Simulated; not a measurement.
## 1T-SrBr2 monolayer in a perpendicular field

Aim: how the 1T-SrBr2 monolayer screens a field along its normal, and what the field does to its bands. A positive field points along +c.

Program: an electronic-structure code. Level of theory: plane-wave DFT, PBE-D3(BJ), built-in PAW. Results are calculated unless marked as measured.

### 1. Starting point

The cell holds 3 atoms: 2 Br and 1 Sr. Cell: a = 4.258 Å, b = 4.258 Å, c = 38.386 Å, α = 90.0°, β = 90.0°, γ = 120.0°. Vacuum lies along c.

### 2. Relaxation

The starting cell is a guess, so the in-plane lattice and the atoms are relaxed first, with the slab cut off from its images along the normal.

input.yaml reads:

```yaml
crystal:
  lattice:
    - [4.258265, 0.0, 0.0]
    - [-2.1291325, 3.687765666, 0.0]
    - [0.0, 0.0, 38.3856384233]
  atoms:
    - { symbol: Br, position: [0.6666666667, 0.3333333333, 0.4519919614] }
    - { symbol: Sr, position: [0.0, 0.0, 0.5] }
    - { symbol: Br, position: [0.3333333333, 0.6666666667, 0.5480080386] }
  periodic: [true, true, false]
kpoints:
  mp_grid: { grid: [12, 12, 1] }
hamiltonian:
  xc: pbe
  dispersion: d3bj
scf:
  occupations: { method: fermi_dirac, width: 0.05 }
  convergence: { dr2_threshold: 1.0e-09 }
relax:
  f_tol: 0.004
  max_steps: 90
  cell: {}
output:
  write_potential: true
  write_density: true
  volumetric_format: npy
```

The run is started by

```bash
> dft run input.yaml --threads 2 --pin off --max-ram 3072MiB --backend cpu --events-out ev --progress --plain --runs-dir out
```

Numbers of over 12 decimals in the logs are rounded to 6 here.

What it wrote:

```text
Warning: relax.cell: scf.convergence.dr2_threshold = 1e-9 eV is looser than the 1.60173671808e-10 eV advised for a relaxation that steers and ends on the stress (1e-10 eV for each atom of the cell: 3, times the square of relax.cell.stress_2d_tol = 0.05 N/m over 13.7 Å (the atoms' height at the walk's start and 5 Å past either face), 3.653e-2 GPa, over a crystal's default 0.05). What an SCF threshold leaves in a stress goes as its square root, and in the free energy as the threshold itself, and one threshold admits the most on a small cell: [figures from the program's tests cut] Set scf.convergence.dr2_threshold to 1.60173671808e-10 eV or tighter. [rest of the remark cut]
Engine: dft, x86_64-unknown-linux-gnu
Pseudopotentials: kind: paw
Pseudopotential: Br, paw, valence charge 7, recommended cutoff 420 eV (normal), Br.paw
Pseudopotential: Sr, paw, valence charge 10, recommended cutoff 420 eV (normal), Sr.paw
Functional definition: PBE
  parameter kappa = 0.804
  parameter beta = 0.066725
  exchange = pbe_x(kappa = kappa, mu = beta*pi^2/3)
  correlation = pbe_c(beta = beta)
Crystal: 3 atoms, lattice volume = 602.788 Å³
Basis set: ecut = 420 eV, 11739 PW (Γ), exchange–correlation on 60×60×540 points (8 copies of the dense FFT grid, shifted against one another)
Bands: 16, of which v1, the nominal top of the filled ones, is band 12 counted from 1 (11 counted from 0)
Symmetry: 12 space group operations
Space group: P-3m1 (ITA 164), of the structure as read, at distance tolerance 8.4e-5 Å
k-points: 19 of 144
Non-local potential: Br, projectors of the file, l = 0: 2, l = 1: 2, l = 2: 2
Non-local potential: Sr, projectors of the file, l = 0: 3, l = 1: 2, l = 2: 2
PAW form: soft (Blöchl's): semilocal exchange-correlation on the pseudo side does not see the compensation charge
PAW one-centre angular grid: Br, 110 points (default); XC on 64 Gauss nodes
PAW one-centre angular grid: Sr, 110 points (default); XC on 64 Gauss nodes
Initial density: superposition of atomic densities (neutral atoms: chi_scale 0, normalization atom), corrected by the library's trained network
Initial wavefunctions: pseudopotential atomic-orbital guess
Functional: x = pbe(κ = 0.804, μ = 0.219515), c = pbe(β = 0.066725)
SCF iter   1: F=—  HF=-9117.278177 eV  |F-HF|=—  |Δ(HF+E_count)|=         —  Δρ=3.06e-4  dr2=1.97e-3  ethr=1.77e-3  ⟨swp⟩=21.9  Hψ=4166  notcnv=0
preconditioner: auto → Resta (q_TF=auto, 1.594 Å⁻¹)  ε∞=1.3  [insulator: Δε(μ)=4.650 eV  Ē_g=13.251 eV  σ=0.050 eV  W_gap=1.00  n_scr=18 (ndim 8)  ℏωp=7.1 eV  f_vac=0.801  D(μ)=0.00/eV (n_scr^D=0)  ε∞_Penn≈1.3  vacuum switching on, ρ_ref=1.3e-2 e/Å³]
SCF iter   2: F=—  HF=-9117.280490 eV  |F-HF|=—  |Δ(HF+E_count)|=   2.31e-3  Δρ=1.93e-4  dr2=5.86e-4  ethr=8.21e-6  ⟨swp⟩=4.4  Hψ=1129  notcnv=0
SCF iter   3: F=—  HF=-9117.280934 eV  |F-HF|=—  |Δ(HF+E_count)|=   4.43e-4  Δρ=9.00e-5  dr2=1.32e-4  ethr=2.44e-6  ⟨swp⟩=2.6  Hψ=505  notcnv=0
SCF iter   4: F=—  HF=-9117.281148 eV  |F-HF|=—  |Δ(HF+E_count)|=   2.14e-4  Δρ=2.51e-5  dr2=6.72e-6  ethr=5.50e-7  ⟨swp⟩=3.1  Hψ=582  notcnv=0
SCF iter   5: F=—  HF=-9117.281152 eV  |F-HF|=—  |Δ(HF+E_count)|=   4.42e-6  Δρ=7.46e-6  dr2=5.68e-7  ethr=2.80e-8  ⟨swp⟩=2.8  Hψ=567  notcnv=0
SCF iter   6: F=—  HF=-9117.280955 eV  |F-HF|=—  |Δ(HF+E_count)|=   1.97e-4  Δρ=1.93e-6  dr2=1.83e-8  ethr=2.37e-9  ⟨swp⟩=3.3  Hψ=674  notcnv=0
SCF iter   7: F=-9117.280955 eV  HF=-9117.280955 eV  |F-HF|=3.84e-10  |Δ(HF+E_count)|=   2.09e-8  Δρ=2.44e-7  dr2=2.66e-10  ethr=4.17e-12  ⟨swp⟩=11.6  Hψ=3063  notcnv=0
SCF 1 converged in 7 iterations: F = -9117.280955 eV  dr2 = 2.66e-10
  greatest PAW one-centre occupation: 0.987 electrons in one spin orbital (limit 2), on the Sr atom at site 1 (counted from 0), in its partial waves of l = 0
relax step   1: F+E_penalty+E_count = -9117.28095495 eV  Δ(F+E_penalty+E_count) = +0.000e0 eV  max|allowed force component| = 4.250e-1 eV/Å  Δτ_max = 0.0000 Å  P = +0.695 N/m  Ω = 602.788 Å³  fix = [c, alpha, beta]  reactions: c +0.000 N/m  (7 SCF iters, accepted)
Crystal: 3 atoms, lattice volume = 628.254 Å³
Basis set: ecut = 420 eV, 12339 PW (Γ), exchange–correlation on 60×60×540 points (8 copies of the dense FFT grid, shifted against one another)
Initial density: handed on by an earlier stage of this run
Initial wavefunctions: those handed on with the density
iter 1 solved again at ethr=3.32e-4 eV; its pass at ethr=3.10e-3 eV (dr2=7.96e-2 eV) is discarded
SCF iter   1: F=—  HF=-9117.402105 eV  |F-HF|=—  |Δ(HF+E_count)|=         —  Δρ=2.06e-3  dr2=9.45e-2  ethr=3.32e-4  ⟨swp⟩=2.3  Hψ=3446  notcnv=0
eigensolver tolerance schedule calibrated: the retry pair's looser diagonalisation under-reported the residual by θ = 0.16 (0.16/decade); ethr = c·dr2/N_el runs at the constant in force after the calibration composes with the one it found (an armed cap, an earlier calibration), c = 3.8e-2
preconditioner: auto → Resta (q_TF=auto, 1.583 Å⁻¹)  ε∞=1.3  [insulator: Δε(μ)=5.017 eV  Ē_g=13.374 eV  σ=0.050 eV  W_gap=1.00  n_scr=18 (ndim 8)  ℏωp=6.9 eV  f_vac=0.810  D(μ)=0.00/eV (n_scr^D=0)  ε∞_Penn≈1.3  vacuum switching on, ρ_ref=1.3e-2 e/Å³]
SCF iter   2: F=—  HF=-9117.378941 eV  |F-HF|=—  |Δ(HF+E_count)|=   2.32e-2  Δρ=8.99e-4  dr2=8.06e-3  ethr=1.50e-4  ⟨swp⟩=5.6  Hψ=873  notcnv=0  defer=1
SCF iter   3: F=—  HF=-9117.376871 eV  |F-HF|=—  |Δ(HF+E_count)|=   2.07e-3  Δρ=3.99e-4  dr2=1.15e-3  ethr=1.28e-5  ⟨swp⟩=3.3  Hψ=622  notcnv=0
SCF iter   4: F=—  HF=-9117.376800 eV  |F-HF|=—  |Δ(HF+E_count)|=   7.15e-5  Δρ=9.58e-5  dr2=6.35e-5  ethr=1.82e-6  ⟨swp⟩=2.4  Hψ=525  notcnv=0
SCF iter   5: F=—  HF=-9117.376823 eV  |F-HF|=—  |Δ(HF+E_count)|=   2.28e-5  Δρ=1.55e-5  dr2=1.80e-6  ethr=1.00e-7  ⟨swp⟩=3.3  Hψ=707  notcnv=0
SCF iter   6: F=—  HF=-9117.376628 eV  |F-HF|=—  |Δ(HF+E_count)|=   1.95e-4  Δρ=3.24e-6  dr2=5.52e-8  ethr=2.85e-9  ⟨swp⟩=3.0  Hψ=628  notcnv=0
SCF iter   7: F=—  HF=-9117.376628 eV  |F-HF|=—  |Δ(HF+E_count)|=   1.90e-8  Δρ=1.08e-6  dr2=6.56e-9  ethr=8.73e-11  ⟨swp⟩=3.1  Hψ=631  notcnv=0
SCF iter   8: F=-9117.376628 eV  HF=-9117.376628 eV  |F-HF|=2.31e-10  |Δ(HF+E_count)|=   1.56e-9  Δρ=1.40e-7  dr2=1.35e-10  ethr=1.58e-12  ⟨swp⟩=12.4  Hψ=2641  notcnv=0
SCF 2 converged in 8 iterations: F = -9117.376628 eV  dr2 = 1.35e-10
relax step   2: F+E_penalty+E_count = -9117.37662810 eV  Δ(F+E_penalty+E_count) = -9.567e-2 eV  max|allowed force component| = 1.174e-1 eV/Å  Δτ_max = 0.1851 Å  P = +1.272 N/m  Ω = 628.254 Å³  energy of the carried Pulay correction = -1.911e-4 eV  fix = [c, alpha, beta]  reactions: c +0.000 N/m  (8 SCF iters, accepted)
Crystal: 3 atoms, lattice volume = 644.739 Å³
[...]
SCF iter   2: F=—  HF=-9117.400379 eV  |F-HF|=—  |Δ(HF+E_count)|=   7.52e-5  Δρ=1.34e-4  dr2=1.91e-4  ethr=3.43e-6  ⟨swp⟩=2.4  Hψ=452  notcnv=0
SCF iter   3: F=—  HF=-9117.400425 eV  |F-HF|=—  |Δ(HF+E_count)|=   4.54e-5  Δρ=5.27e-5  dr2=4.52e-5  ethr=7.95e-7  ⟨swp⟩=3.1  Hψ=600  notcnv=0
SCF iter   4: F=—  HF=-9117.400440 eV  |F-HF|=—  |Δ(HF+E_count)|=   1.49e-5  Δρ=1.39e-5  dr2=1.03e-6  ethr=1.88e-7  ⟨swp⟩=2.4  Hψ=444  notcnv=0
SCF iter   5: F=—  HF=-9117.400246 eV  |F-HF|=—  |Δ(HF+E_count)|=   1.94e-4  Δρ=2.89e-6  dr2=6.00e-8  ethr=4.30e-9  ⟨swp⟩=3.1  Hψ=626  notcnv=0
SCF iter   6: F=—  HF=-9117.400246 eV  |F-HF|=—  |Δ(HF+E_count)|=   2.24e-8  Δρ=7.45e-7  dr2=2.32e-9  ethr=2.50e-10  ⟨swp⟩=3.3  Hψ=661  notcnv=0
SCF iter   7: F=-9117.400246 eV  HF=-9117.400246 eV  |F-HF|=1.02e-10  |Δ(HF+E_count)|=   3.30e-9  Δρ=1.51e-7  dr2=1.49e-10  ethr=4.17e-12  ⟨swp⟩=12.3  Hψ=2588  notcnv=0
SCF 3 converged in 7 iterations: F = -9117.400246 eV  dr2 = 1.49e-10
relax step   3: F+E_penalty+E_count = -9117.40024593 eV  Δ(F+E_penalty+E_count) = -2.362e-2 eV  max|allowed force component| = 8.492e-2 eV/Å  Δτ_max = 0.0235 Å  P = +0.860 N/m  Ω = 644.739 Å³  energy of the carried Pulay correction = -3.106e-4 eV  fix = [c, alpha, beta]  reactions: c +0.000 N/m  (7 SCF iters, accepted)
[...]
relax step   4: F+E_penalty+E_count = -9117.42068142 eV  Δ(F+E_penalty+E_count) = -2.044e-2 eV  max|allowed force component| = 1.616e-2 eV/Å  Δτ_max = 0.0269 Å  P = +0.099 N/m  Ω = 674.210 Å³  energy of the carried Pulay correction = -5.166e-4 eV  fix = [c, alpha, beta]  reactions: c +0.000 N/m  (7 SCF iters, accepted)
[...]
relax step   5: F+E_penalty+E_count = -9117.42160754 eV  Δ(F+E_penalty+E_count) = -9.261e-4 eV  max|allowed force component| = 5.337e-3 eV/Å  Δτ_max = 0.0173 Å  P = +0.000 N/m  Ω = 681.814 Å³  energy of the carried Pulay correction = -5.683e-4 eV  fix = [c, alpha, beta]  reactions: c +0.000 N/m  (6 SCF iters, accepted)
[...]
relax step   6: F+E_penalty+E_count = -9117.42161849 eV  Δ(F+E_penalty+E_count) = -1.095e-5 eV  max|allowed force component| = 6.692e-4 eV/Å  Δτ_max = 0.0029 Å  P = -0.002 N/m  Ω = 682.591 Å³  energy of the carried Pulay correction = -5.735e-4 eV  fix = [c, alpha, beta]  reactions: c -0.000 N/m  (5 SCF iters, accepted)
Basis set: ecut = 420 eV, 13263 PW (Γ), exchange–correlation on 64×64×540 points (8 copies of the dense FFT grid, shifted against one another)
Initial wavefunctions: pseudopotential atomic-orbital guess (no wavefunctions were taken with the density)
iter 1 solved again at ethr=1.36e-6 eV; its pass at ethr=3.10e-3 eV (dr2=3.27e-4 eV) is discarded
SCF iter   1: F=—  HF=-9117.422015 eV  |F-HF|=—  |Δ(HF+E_count)|=         —  Δρ=2.42e-5  dr2=5.34e-7  ethr=1.36e-6  ⟨swp⟩=5.4  Hψ=5379  notcnv=0
eigensolver tolerance schedule: the retry pair's looser diagonalisation over-reported the residual by 612.04 of it (diagonalisation noise at 0.37 of the residual, at the tolerance the schedule requests for it); recorded, not acted on — ethr = c·dr2/N_el stays at c = 1.0e-1
preconditioner: auto → Resta (q_TF=auto, 1.562 Å⁻¹)  ε∞=1.3  [insulator: Δε(μ)=5.133 eV  Ē_g=13.302 eV  σ=0.050 eV  W_gap=1.00  n_scr=18 (ndim 8)  ℏωp=6.7 eV  f_vac=0.812  D(μ)=0.00/eV (n_scr^D=0)  ε∞_Penn≈1.3  vacuum switching on, ρ_ref=1.3e-2 e/Å³]
SCF iter   2: F=—  HF=-9117.422089 eV  |F-HF|=—  |Δ(HF+E_count)|=   7.41e-5  Δρ=1.21e-5  dr2=1.42e-7  ethr=2.22e-9  ⟨swp⟩=4.1  Hψ=873  notcnv=0
SCF iter   3: F=—  HF=-9117.422090 eV  |F-HF|=—  |Δ(HF+E_count)|=   1.33e-6  Δρ=2.83e-6  dr2=7.79e-8  ethr=5.90e-10  ⟨swp⟩=2.7  Hψ=566  notcnv=0
SCF iter   4: F=—  HF=-9117.422090 eV  |F-HF|=—  |Δ(HF+E_count)|=   3.80e-8  Δρ=7.02e-7  dr2=1.97e-9  ethr=3.24e-10  ⟨swp⟩=2.8  Hψ=528  notcnv=0
SCF iter   5: F=-9117.422090 eV  HF=-9117.422090 eV  |F-HF|=3.09e-10  |Δ(HF+E_count)|=   6.58e-9  Δρ=1.33e-7  dr2=7.09e-11  ethr=4.17e-12  ⟨swp⟩=20.3  Hψ=3303  notcnv=0
SCF 7 converged in 5 iterations: F = -9117.422090 eV  dr2 = 7.09e-11
relax step   7: F+E_penalty+E_count = -9117.42209046 eV  Δ(F+E_penalty+E_count) = -4.720e-4 eV  max|allowed force component| = 8.252e-4 eV/Å  Δτ_max = 0.0000 Å  P = -0.001 N/m  Ω = 682.591 Å³  fix = [c, alpha, beta]  reactions: c -0.000 N/m  stress off target by 1.05e-3 N/m on what of the cell is left free  SCF on the basis re-selected at this cell (its energy is not comparable with the rows above)  (5 SCF iters)
basis re-selected at this cell: Δ(F+E_penalty+E_count) = -4.720e-4 eV, ΔP = +0.001 N/m vs the last step (what re-selecting the basis moved, of the pressure what is left beyond the Pulay correction that the steps carried, after the strain that the cell walked since its last selection, with what the two solves' SCF thresholds leave and, on support functions, any second-order correction that the steps lacked; it is no measure of the basis error at this ecutwfc). The dense FFT grid was sized anew with the basis: this SCF ran on 32×32×270 points, the steps before it on 30×30×270, so part of this shift can come from that change (see relax.cell in the input reference). [rest of the remark cut]
WARN: The output density's exchange-correlation potential varies sharply where the density is thin. Do not read a vacuum level from v_tot or v_xc, or from such a field of the output density. On a cell that repeats whose density bears no net charge and no dipole along the vacuum's axis use v_es (v_loc + v_h of the components); under efield.dipole_correction with no amplitude use v_es + v_field, which holds any externa [...]
SCF converged after 5 iterations
Free energy (F): -9117.422090 eV
Harris-Foulkes:  -9117.422090 eV  (|F-HF|=3.09e-10)
Internal energy: -9117.422090 eV  (E = F + TS)
E sigma→0 (E₀):  -9117.422090 eV
Fermi energy:    -4.902712 eV
--- Per-component energies (eV) ---
  E_band       = -394.462728
  E_kinetic    = 512.333863
  E_local      = -24787.034185  (includes V_loc(G=0)·N_el)
  E_nonlocal   = 342.620786
  E_hartree    = 11985.846278
  E_xc         = -703.225298
  E_vxc        = -370.213458  (∫ρ·V_xc dr)
  E_paw        = -7187.897192  (= ΣΔE_a)
  E_vpaw       = -63.862787  (= ΣTr[D̂ρ^β])
  E_aug_tail   = -0.000001  (compensation charges beyond the density's cutoff)
  E_ewald      = 10720.380328
  E_disp       = -0.446668  (pairwise vdW)
  E_smearing   = -0.000000  (= −TS)
  E_closure    = 0.000000  (closes the sum)
  Σ components = -9117.422090   (vs F -9117.422090, Δ=0.00e0)
--- Forces (eV/Å), atoms counted from 1 ---
  atom   1  Br     0.00000000    -0.00000000     0.00082517
  atom   2  Sr     0.00000000     0.00000000     0.00000000
  atom   3  Br     0.00000000     0.00000000    -0.00082517
  max |Σ_I F_I| component: 2.63e-31 eV/Å
--- 2D stress c σ (N/m, compression-positive) ---
       -0.001045       0.000000       0.000000
       -0.000000      -0.001045       0.000000
        0.000000       0.000000      -0.000000
  P = ½ c Tr σ = -0.0010 N/m
--- Band table (eV; the first three rows and the last of 19) ---
  k-point 0: bands = [... 8 lower, -8.3513, -7.6572, -7.6317, -7.6317, -2.4210, -1.3532, -1.3532, -1.0312]
  k-point 1: bands = [... 8 lower, -8.3415, -7.7268, -7.6579, -7.6185, -2.2556, -1.4609 (-1.4609°), -1.2709, -1.0164]
  k-point 2: bands = [... 8 lower, -8.3147, -7.9444, -7.7278, -7.5635, -1.9181, -1.5296 (-1.5296°), -1.0401, -0.9868]
  k-point 18: bands = [... 8 lower, -8.5919, -8.0239, -7.9707, -7.9707, -1.1221, -0.9710, -0.9710, 0.5406]
  ° read free of the cell's end (the report's vacuum.weakly_bound_levels)
--- Relaxed structure (6 steps of the walk, 6 accepted, 1 SCFs on fresh bases) ---
  F+E_penalty+E_count = -9117.42209046 eV   max|allowed force component| = 8.252e-4 eV/Å   (the final SCF, on the basis selected at the relaxed cell)
  cell:  # Å, volume = 682.5906 Å³
    - [4.531380, 0.0, 0]
    - [-2.265690, 3.924290, 0]
    - [0, 0, 38.3856384233]
  atoms:
    - { symbol: Br, position: [0.666667, 0.333333, 0.458652] }
    - { symbol: Sr, position: [0, 0, 0.5] }
    - { symbol: Br, position: [0.333333, 0.666667, 0.541348] }
```

Run time: 26 s. Hardware: 2 threads of Intel Xeon Platinum 8559C (Emerald Rapids), shared host; peak memory 0.85 GiB.

The steps of the relaxation:

| step | energy less that of the first step (eV) | largest force component (eV/Å) | volume (Å³) |
| --- | --- | --- | --- |
| 1 | 0.0000 | 0.4250 | 602.79 |
| 2 | -0.0957 | 0.1174 | 628.25 |
| 3 | -0.1193 | 0.0849 | 644.74 |
| 4 | -0.1397 | 0.0162 | 674.21 |
| 5 | -0.1407 | 0.0053 | 681.81 |
| 6 | -0.1407 | 0.0007 | 682.59 |
| 7* | -0.1411 | 0.0008 | 682.59 |

Relaxation steps marked * repeat the geometry before them on a plane-wave basis chosen anew for their cell, so energy and pressure can jump there.

The run keeps the 12 symmetry operations that it works with, so distortions that break them were not tested.

| cell as run | before | after | change |
| --- | --- | --- | --- |
| a (Å) | 4.258 | 4.531 | +6.4 % |
| b (Å) | 4.258 | 4.531 | +6.4 % |

The atoms that moved most (Å, along periodic axes as changes of fractional coordinates times the final cell, across vacuum about the mean position):

| atom | dx | dy | dz | length |
| --- | --- | --- | --- | --- |
| Br1 | 0.000 | 0.000 | 0.256 | 0.256 |
| Br3 | 0.000 | 0.000 | -0.256 | 0.256 |

Final coordinates:

```xyz
3
Lattice="4.5314 0.0000 0.0000 -2.2657 3.9243 0.0000 0.0000 0.0000 38.3856" Properties=species:S:1:pos:R:3
Br    2.2657    1.3081   17.6057
Sr    0.0000    0.0000   19.1928
Br    0.0000    2.6162   20.7800
```

This step gave:

```yaml
gap_on_the_k_mesh: 5.133 eV
```

The lattice constant a goes from 4.258 to 4.531 Å.

(Continued in part 2 of 2.)

[Logs are printed without paths, hosts, clocks, repeated set-up lines and the standing remarks that a program may print on its own settings, such as how far it seeks lower states.]

[Hosts, paths, dates, database ids (printed as entryN), source tags and the programs' standing remarks are cut or masked in the printed files.]

[Maps of the electrostatic potential energy from the program leave out the sawtooth potential of an applied field or a dipole correction, so their vacuum need not be flat; planar profiles and work functions include it.]
